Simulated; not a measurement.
**Pb(100) slab, 5 layers: phonon inputs changed**

Which inputs matter for the phonons of Pb(100) slab, 5 layers, and which break the run?

Main program and level: unnamed code; DFT PBEsol, scalar-relativistic, plane waves, PAW; PAW set soft_1.

### Step 1. The structure

The cell holds 5 atoms: 5 Pb. Its edges and angles: a = 3.394 Å, b = 3.394 Å, c = 43.600 Å, α = 90.0°, β = 90.0°, γ = 90.0°. It derives from Pb. Vacuum lies along c.

Coordinates:

```cif
data_structure
_symmetry_space_group_name_H-M 'P 1'
_symmetry_Int_Tables_number 1
_cell_length_a 3.3942
_cell_length_b 3.3942
_cell_length_c 43.6000
_cell_angle_alpha 90.000
_cell_angle_beta 90.000
_cell_angle_gamma 90.000
_cell_volume 502.29
loop_
_atom_site_label
_atom_site_type_symbol
_atom_site_fract_x
_atom_site_fract_y
_atom_site_fract_z
_atom_site_occupancy
Pb1 Pb 0.00000 0.00000 0.14738 1
Pb2 Pb 0.50000 0.50000 0.20286 1
Pb3 Pb 0.00000 0.00000 0.26261 1
Pb4 Pb 0.50000 0.50000 0.32237 1
Pb5 Pb 0.00000 0.00000 0.37785 1
```

### Step 2. Modes at Γ

The cell comes from relaxations at this level that are not shown. The zone centre comes first: it holds the modes that light can see, as far as symmetry allows. No field response is asked, since the mesh shows no gap.

File input.yaml:

```yaml
crystal:
  lattice:
    - [2.4000392175, 2.4000392175, 0.0]
    - [-2.4000392175, 2.4000392175, 0.0]
    - [0.0, 0.0, 43.5999812]
  atoms:
    - { symbol: Pb, position: [0.0, 0.0, 0.1473828594] }
    - { symbol: Pb, position: [0.5, 0.5, 0.2028571519] }
    - { symbol: Pb, position: [0.0, 0.0, 0.2626147921] }
    - { symbol: Pb, position: [0.5, 0.5, 0.3223724324] }
    - { symbol: Pb, position: [0.0, 0.0, 0.3778467249] }
  periodic: [true, true, false]
kpoints:
  mp_grid: { grid: [12, 12, 1] }
hamiltonian:
  xc: pbesol
  pseudopotentials: { kind: paw, paw: { folder: soft_1 }, xc_functional: pbe }
scf:
  occupations: { method: methfessel_paxton, width: 0.2 }
output:
  eigenvalues: true
phonons:
  method: dfpt
```

Started as:

```bash
$ dft run input.yaml --threads 4 --pin off --max-ram 16384MiB --backend cpu --events-out ev --progress --plain --runs-dir out
```

Numbers of over 12 decimals in the logs are rounded to 6 here.

The program printed:

```text
Warning: crystal.symmetry: narrowed to the stabiliser of the run's FFT grids — unitary ops 16 → 8. A phonons.method: dfpt run fills in the rows of the dynamical matrix that it does not solve by its symmetry operations, which is exact only for operations that map its FFT grids onto themselves: filled in by any other, the frequencies could depend on the order in which like atoms are typed, or, by more than the grids' own error, on where the crystal sits among the grids' points. Excluded: 8 operations. The run can therefore solve more perturbations, solve them on more k-points, or both, and cost more. [rest of the remark cut]
Engine: dft, aarch64-unknown-linux-gnu
Pseudopotentials: kind: paw
Pseudopotential: Pb, paw, valence charge 14, recommended cutoff 420 eV (normal), soft_1/Pb.paw
Functional definition: PBEsol
  exchange = pbesol_x
  correlation = pbesol_c
Crystal: 5 atoms, lattice volume = 502.288 Å³
Basis set: ecut = 420 eV, 9821 PW (Γ), exchange–correlation on 48×48×600 points (8 copies of the dense FFT grid, shifted against one another)
Bands: 42, of which v1, the nominal top of the filled ones, is band 35 counted from 1 (34 counted from 0)
Symmetry: 16 space group operations
k-points: 43 of 144 (irreducible under 2 space group operations, time reversal used)
Non-local potential: Pb, projectors of the file, l = 0: 2, l = 1: 2, l = 2: 2, l = 3: 1
PAW form: soft (Blöchl's): semilocal exchange-correlation on the pseudo side does not see the compensation charge
PAW frozen core: Pb, regenerated for the run's functional, and the local potential with it (the file was generated under x = pbe(κ = 0.804, μ = 0.219515), c = pbe(β = 0.066725))
PAW one-centre angular grid: Pb, 590 points (default); XC on 64 Gauss nodes
Initial density: superposition of atomic densities (neutral atoms: chi_scale 0, normalization atom)
Initial wavefunctions: pseudopotential atomic-orbital guess
Functional: x = pbesol(κ = 0.804, μ = 0.123457), c = pbesol(β = 0.046)
iter 1 solved again at ethr=1.33e-3 eV; its pass at ethr=3.10e-3 eV (dr2=9.31e-1 eV) is discarded
SCF iter   1: F=—  HF=-58785.385981 eV  |F-HF|=—  |Δ(HF+E_count)|=         —  Δρ=5.72e-3  dr2=1.01e0  ethr=1.33e-3  ⟨swp⟩=1.3  Hψ=29398  notcnv=0  defer=2
automatic band count: the SCF goes on with 49 bands, as 42 were too few: they end inside the smearing window of the response
preconditioner: auto → LDOS  [metal: Δε(μ)=0.054 eV  Ē_g=17.446 eV  σ=0.200 eV  W_gap=0.23  n_scr=62 (ndim 8)  ℏωp=13.9 eV  f_vac=0.665  D(μ)=2.41/eV (n_scr^D=12)  β→1.0]
SCF iter   2: F=—  HF=-58785.221640 eV  |F-HF|=—  |Δ(HF+E_count)|=   1.64e-1  S|Δr|=    0.00e0  Δρ=3.86e-3  dr2=9.96e-2  ethr=1.33e-3  ⟨swp⟩=3.7  Hψ=5761  notcnv=0  defer=83
SCF iter   3: F=—  HF=-58785.204265 eV  |F-HF|=—  |Δ(HF+E_count)|=   1.74e-2  S|Δr|=    0.00e0  Δρ=1.16e-3  dr2=1.37e-2  ethr=1.42e-4  ⟨swp⟩=3.2  Hψ=4956  notcnv=0  defer=142
SCF iter   4: F=—  HF=-58785.200191 eV  |F-HF|=—  |Δ(HF+E_count)|=   4.07e-3  S|Δr|=    0.00e0  Δρ=2.13e-4  dr2=6.27e-4  ethr=1.96e-5  ⟨swp⟩=3.0  Hψ=3976  notcnv=0  defer=142
SCF iter   5: F=—  HF=-58785.200112 eV  |F-HF|=—  |Δ(HF+E_count)|=   7.87e-5  S|Δr|=    0.00e0  Δρ=6.30e-5  dr2=5.93e-5  ethr=8.95e-7  ⟨swp⟩=3.0  Hψ=4400  notcnv=0  defer=142
SCF iter   6: F=—  HF=-58785.200106 eV  |F-HF|=—  |Δ(HF+E_count)|=   6.20e-6  S|Δr|=    0.00e0  Δρ=1.72e-5  dr2=1.64e-6  ethr=8.47e-8  ⟨swp⟩=3.3  Hψ=4282  notcnv=0  defer=142
SCF iter   7: F=—  HF=-58785.200087 eV  |F-HF|=—  |Δ(HF+E_count)|=   1.90e-5  S|Δr|=    0.00e0  Δρ=5.03e-6  dr2=1.94e-7  ethr=2.34e-9  ⟨swp⟩=3.2  Hψ=4889  notcnv=0  defer=198
SCF iter   8: F=—  HF=-58785.200087 eV  |F-HF|=—  |Δ(HF+E_count)|=   5.85e-8  S|Δr|=    0.00e0  Δρ=1.44e-6  dr2=2.14e-8  ethr=2.77e-10  ⟨swp⟩=3.1  Hψ=4346  notcnv=0  defer=199
SCF iter   9: F=—  HF=-58785.200087 eV  |F-HF|=—  |Δ(HF+E_count)|=   7.97e-9  S|Δr|=    0.00e0  Δρ=3.48e-7  dr2=3.72e-10  ethr=3.06e-11  ⟨swp⟩=3.4  Hψ=4403  notcnv=0  defer=199
SCF iter  10: F=—  HF=-58785.200087 eV  |F-HF|=—  |Δ(HF+E_count)|=   6.06e-9  S|Δr|=    0.00e0  Δρ=4.49e-8  dr2=1.09e-11  ethr=1.00e-12  ⟨swp⟩=3.3  Hψ=4186  notcnv=0  defer=199
SCF iter  11: F=-58785.200087 eV  HF=-58785.200087 eV  |F-HF|=1.38e-10  |Δ(HF+E_count)|=  9.02e-10  S|Δr|=    0.00e0  Δρ=1.09e-8  dr2=4.92e-13  ethr=1.00e-12  ⟨swp⟩=23.9  Hψ=18438  notcnv=0
SCF 1 converged in 11 iterations: F = -58785.200087 eV  dr2 = 4.92e-13
  greatest PAW one-centre occupation: 0.978 electrons in one spin orbital (limit 2), on the Pb atom at site 2 (counted from 0), in its partial waves of l = 2
DFPT response loops at Γ: preconditioner auto → none (partly filled bands, converged f_vac=0.672); β = 0.50; Broyden in place of MSR1
SCF converged after 11 iterations
Stability not checked: this state was not tested for a lower state beside it, because cold or Methfessel-Paxton smearing, or corrected tetrahedra, fill the levels in a way that the test cannot read (fill_not_monotonic; see scf.lower_state_search)
Free energy (F): -58785.200087 eV
Harris-Foulkes:  -58785.200087 eV  (|F-HF|=1.38e-10)
Internal energy: -58785.204772 eV  (E = F + TS)
E sigma→0 (E₀):  -58785.201258 eV
Entropy (-TS):   0.004685 eV (0.937 meV/atom)
Fermi energy:    -3.752177 eV
--- Per-component energies (eV) ---
  E_band       = -1217.182848
  E_kinetic    = 1467.578693
  E_local      = -264120.419130  (includes V_loc(G=0)·N_el)
  E_nonlocal   = 1536.425477
  E_hartree    = 130971.372191
  E_xc         = -1020.788301
  E_vxc        = -690.378196  (∫ρ·V_xc dr)
  E_paw        = -51215.083682  (= ΣΔE_a)
  E_vpaw       = -1353.133967  (= ΣTr[D̂ρ^β])
  E_aug_tail   = -0.000041  (compensation charges beyond the density's cutoff)
  E_ewald      = 123595.399170
  E_core_change = 0.310851  (= ΣΔE_core)
  E_smearing   = 0.004685  (= −TS)
  E_closure    = 0.000000  (closes the sum)
  Σ components = -58785.200087   (vs F -58785.200087, Δ=0.00e0)
--- Band table (eV; the first three rows and the last of 43) ---
  k-point 0: bands = [... 31 lower, -5.2331, -3.0691, -1.0867 (-1.0870°), -1.0433 (-1.0433°), -1.0433 (-1.0433°), -0.4798 (-0.4798°), -0.4798 (-0.4798°), -0.2299 (-0.2515°), ... 10 higher]
  k-point 1: bands = [... 31 lower, -5.1941, -3.2357, -1.9620, -1.4052 (-1.4052°), -1.2080 (-1.2080°), -0.9308 (-0.9308°), -0.3729 (-0.3729°), -0.1947 (-0.2059°), ... 10 higher]
  k-point 2: bands = [... 31 lower, -5.2145, -4.0965, -3.4070, -2.6921, -1.8679, -1.1287 (-1.1287°), -0.5988 (-0.5988°), -0.2347 (-0.2378°), ... 10 higher]
  k-point 42: bands = [... 31 lower, -6.8746, -6.3139, -6.3139, -5.1528, -5.1528, -3.6798, -3.6798, -3.0830, ... 10 higher]
  ° read free of the cell's end (the report's vacuum.weakly_bound_levels)
--- Phonons (Γ-DFPT): 10 representative perturbations + reference, on 43 of 144 k-points (Σ response iterations 35) ---
  ASR residual: 2.121e-4 → 0.000e0 eV/Å²; symmetrization residual: 2.686e-5 eV/Å²
  The last average, over the group as it would stand without the narrowing to the FFT grids, took up to 9.810e-6 eV/Å² of the zone centre's force constants
  ASR residual per site (eV/Å²): 2.12e-4 1.96e-4 1.77e-4 1.71e-4 1.91e-4
  Γ frequencies (cm⁻¹): 0.00 0.00 0.00 15.45 15.45 29.65 34.25 34.25 40.21 40.21 42.30 42.30 56.44 82.66 86.39
  non-analytic LO–TO correction: not included (Born effective charges unavailable; polar crystals: no LO–TO splitting at Γ)
```

Run time: 4 min. Hardware: 4 threads of Arm Neoverse V2, shared host; peak memory 3.1 GiB.

Reading the cycles: dr2 is the Hartree energy of the density residual (eV), the measure of convergence; HF is the Harris–Foulkes estimate of the energy, which meets the free energy F at convergence.

Numbers from this step:

```
gap on the k-mesh                                       : 0 eV
sum-rule residual before enforcement                    : 2.12e-4 eV/Å²
point group                                             : 4/mmm
area per atom                                           : 2.304 Å²
highest optical mode at the zone centre (no LO-TO term) : 86.39 cm⁻¹
lowest optical zone-centre mode                         : 15.45 cm⁻¹
```

Patterns of degenerate modes are one choice out of their space. Modes at Γ:

```tsv
mode	frequency (cm⁻¹)	symmetry
1	0.0	acoustic
2	0.0	acoustic
3	0.0	acoustic
4	15.4	Eg
5	15.4	Eg
6	29.6	A1g
7	34.2	Eu
8	34.2	Eu
9	40.2	Eu
10	40.2	Eu
11	42.3	Eg
12	42.3	Eg
13	56.4	A2u
14	82.7	A2u
15	86.4	A1g
```

Displacements in mode 5 (15.4 cm⁻¹), the largest set to 1:
```
Pb1  1.00  0.22  0.00
Pb2  0.69  0.15  0.00
Pb3  0.00  0.00  0.00
Pb4 -0.69 -0.15  0.00
Pb5 -1.00 -0.22  0.00
```

Displacements in mode 10 (40.2 cm⁻¹), the largest set to 1:
```
Pb1 -0.62 -0.02  0.00
Pb2  1.00  0.03  0.00
Pb3 -0.76 -0.03  0.00
Pb4  1.00  0.03  0.00
Pb5 -0.62 -0.02  0.00
```

Before it was imposed, the acoustic sum rule was missed by 2.1e-4 eV/Å². Small misses are needed for a sound result but don't prove that mesh and cutoff are converged. The lowest optical mode is real, 15.4 cm⁻¹.

### Step 3. Response at finite wavevector

Stability and thermal properties need the whole zone. Linear response on a 2×2×1 q mesh gives force constants as far as a supercell of that size would.

input.yaml, as its differences from that of step 2:

```diff
@@ -23 +23,6 @@
   method: dfpt
+  qmesh: [2, 2, 1]
+  temperatures: { t_max: 1000, t_step: 50 }
+  qpath:
+    path: [[0.0, 0.0, 0.0], [0.0, 0.5, 0.0], [0.5, 0.5, 0.0], [0.0, 0.0, 0.0]]
+    npoints: 10
```

The program printed:

```text
[...]
Crystal: 5 atoms, lattice volume = 502.288 Å³
Basis set: ecut = 420 eV, 9821 PW (Γ), exchange–correlation on 48×48×600 points (8 copies of the dense FFT grid, shifted against one another)
Bands: 42, of which v1, the nominal top of the filled ones, is band 35 counted from 1 (34 counted from 0)
Symmetry: 16 space group operations
k-points: 28 of 144 (irreducible under 8 space group operations)
[...]
SCF iter  11: F=-58785.200087 eV  HF=-58785.200087 eV  |F-HF|=1.02e-10  |Δ(HF+E_count)|=   1.27e-9  S|Δr|=    0.00e0  Δρ=1.24e-8  dr2=6.48e-13  ethr=1.00e-12  ⟨swp⟩=23.9  Hψ=12153  notcnv=0
SCF 1 converged in 11 iterations: F = -58785.200087 eV  dr2 = 6.48e-13
[...]
phonons: the bands overlap, so this run is a metal and interpolates without the dipole-dipole term. If the crystal is really an insulator or semiconductor, its LO-TO splitting is missing
NSCF: frozen V_eff on 28 k-points
[...]
DFPT response loops at q = (0, 0, 0) (fractional): preconditioner auto → none (partly filled bands, converged f_vac=0.672); β = 0.50; Broyden in place of MSR1
[...]
SCF converged after 11 iterations
[...]
Free energy (F): -58785.200087 eV
[...]
Internal energy: -58785.204772 eV  (E = F + TS)
E sigma→0 (E₀):  -58785.201258 eV
Entropy (-TS):   0.004685 eV (0.937 meV/atom)
Fermi energy:    -3.752177 eV
[...]
--- Band table (eV; the first three rows and the last of 28) ---
  k-point 0: bands = [... 31 lower, -5.2331, -3.0691, -1.0867 (-1.0870°), -1.0433 (-1.0433°), -1.0433 (-1.0433°), -0.4798 (-0.4798°), -0.4798 (-0.4798°), -0.2299 (-0.2515°), ... 10 higher]
  k-point 1: bands = [... 31 lower, -5.1941, -3.2357, -1.9620, -1.4052 (-1.4052°), -1.2080 (-1.2080°), -0.9308 (-0.9308°), -0.3729 (-0.3729°), -0.1947 (-0.2059°), ... 10 higher]
  k-point 2: bands = [... 31 lower, -5.2145, -4.0965, -3.4070, -2.6921, -1.8679, -1.1287 (-1.1287°), -0.5988 (-0.5988°), -0.2347 (-0.2378°), ... 10 higher]
  k-point 27: bands = [... 31 lower, -6.8746, -6.3139, -6.3139, -5.1528, -5.1528, -3.6798, -3.6798, -3.0830, ... 10 higher]
  ° read free of the cell's end (the report's vacuum.weakly_bound_levels)
--- Phonons (Γ-DFPT): 10 representative perturbations + reference (Σ response iterations 35) ---
  ASR residual: 1.824e-4 → 0.000e0 eV/Å²; symmetrization residual: 2.359e-5 eV/Å²
[...]
ASR residual per site (eV/Å²): 1.65e-4 1.57e-4 1.46e-4 1.46e-4 1.82e-4
[...]
--- Phonons (arbitrary-q DFPT): 3 irreducible q on the 2×2×1 mesh ---
  q = [0.0000, 0.0000, 0.0000] (star 1, of the zone-centre solve; hermiticity 1.36e-5, symmetrization 7.10e-12, taken by the last average 4.52e-6): -0.00 -0.00 0.00 15.45 15.45 29.65 34.25 34.25 40.21 40.21 42.30 42.30 56.44 82.66 86.39
  q = [0.0000, -0.5000, 0.0000] (star 2, 10 solved perturbations in 615 linear systems a pass and spin channel, the states on 74 of 144 k-point pairs; hermiticity 4.12e-5, symmetrization 4.09e-8, taken by the last average 6.46e-5): 22.36 26.76 29.97 31.77 32.72 41.75 42.90 43.26 45.99 51.58 69.37 72.10 78.15 89.34 90.00
[...]
sum rule: each row above includes the acoustic sum rule's correction from the zone centre's row sums; it moved no ω² by more than (0.49 cm⁻¹)²
  mesh force constants: q→R imaginary residual 1.04e-17; ASR residual 1.824e-4 → 0.000e0 eV/Å²; symmetrization residual 4.441e-16 eV/Å²
  interpolated dispersion: 31 rows × 15 modes
  density of states and harmonic sums: on the 18×18×1 q-mesh, interpolated from the force constants of a 2×2×1 supercell (no non-analytic term)
  largest difference from the sums on the solved wave vectors: F 1.74e-1 eV, S 2.38e-4 and C_V 6.38e-5 eV/K
  zero-point energy: 0.048211 eV/cell   skipped modes (ω ≤ 0): 3   left out of the sums: 6.17e-4 of the cell's modes: C_V's classical limit lies that fraction below 3 k_B per atom; for a crystal, a wire or a layer, F and S can be off by more, and a phonons.interpolated_qmesh denser along its periods is the remedy for the sampling
```

The job ended after 13 min (4 threads; peak memory 4.3 GiB).

Numbers from this step:

| Item | Value |
| --- | --- |
| sum-rule residual before enforcement | 1.82e-4 eV/Å² |
| lowest frequency on the path | 0 cm⁻¹ |
| highest frequency on the path or at a solved wavevector | 90 cm⁻¹ |
| mean frequency | 51.9 cm⁻¹ |
| lowest mode on the q mesh (acoustic modes at Γ apart) | 15.45 cm⁻¹ |
| zero-point energy per atom | 9.64 meV |
| heat capacity at 300 K | 24.78 J/(mol atoms K) |
| vibrational entropy at 300 K | 61.62 J/(mol atoms K) |

Frequencies (cm⁻¹) solved at each irreducible wavevector; negative means imaginary. Frequencies by wavevector, by row:

```tsv
q in reciprocal lattice units	star	mode 1	mode 2	mode 3	mode 4	mode 13	mode 14	mode 15
0 0 0	1	0	0	0	15.4	56.4	82.7	86.4
0 -0.5 0	2	22.4	26.8	30	31.8	78.2	89.3	90
-0.5 -0.5 0	1	40.8	54.3	55.7	56.5	79.7	79.7	79.7
```

Symmetry leaves 3 wavevectors to solve. The lowest mode among them, the acoustic zeros apart, lies at Γ and is real, 15.4 cm⁻¹.

### Step 4. Test: a supercell key

The change under test: a supercell key. Against the base run the input also has no q mesh and a cap on SCF iterations.

This step: DFT PBEsol, scalar-relativistic, plane waves, PAW.

input.yaml, as its differences from that of step 3:

```diff
@@ -19,2 +19,3 @@
   occupations: { method: methfessel_paxton, width: 0.2 }
+  max_iter: 90
 output:
@@ -23,6 +24,2 @@
   method: dfpt
-  qmesh: [2, 2, 1]
-  temperatures: { t_max: 1000, t_step: 50 }
-  qpath:
-    path: [[0.0, 0.0, 0.0], [0.0, 0.5, 0.0], [0.5, 0.5, 0.0], [0.0, 0.0, 0.0]]
-    npoints: 10
+  supercell: [2, 2, 2]
```

The program printed:

```text
Error: invalid value for `phonons.supercell`: set with method: dfpt — a finite-displacement knob: the key is read under method: fd alone, which displaces atoms in that supercell; dfpt displaces nothing. How far the force constants reach is set under fd by supercell's repeats or qmesh's divisions, and under dfpt by the divisions of qmesh, the mesh of wave vectors that it solves, the costly one; without qmesh dfpt forms no density of states and no thermodynamic sums. Remove supercell
```

The job ended after 0.02 s (4 threads; peak memory 0.032 GiB).

The input was rejected at the start.

The program's message: “Error: invalid value for `phonons.supercell`: set with method: dfpt — a finite-displacement knob: the key is read under method: fd alone, which displaces atoms in that supercell; dfpt displaces nothin …”

The fault put into the input: a supercell asked of linear response.

[end of part 1 of 2]

[Logs are printed without paths, hosts, clocks, repeated set-up lines and the standing remarks that a program may print on its own settings, such as how far it seeks lower states.]

[Hosts, paths, dates, database ids (printed as entryN), source tags and the programs' standing remarks are cut or masked in the printed files.]
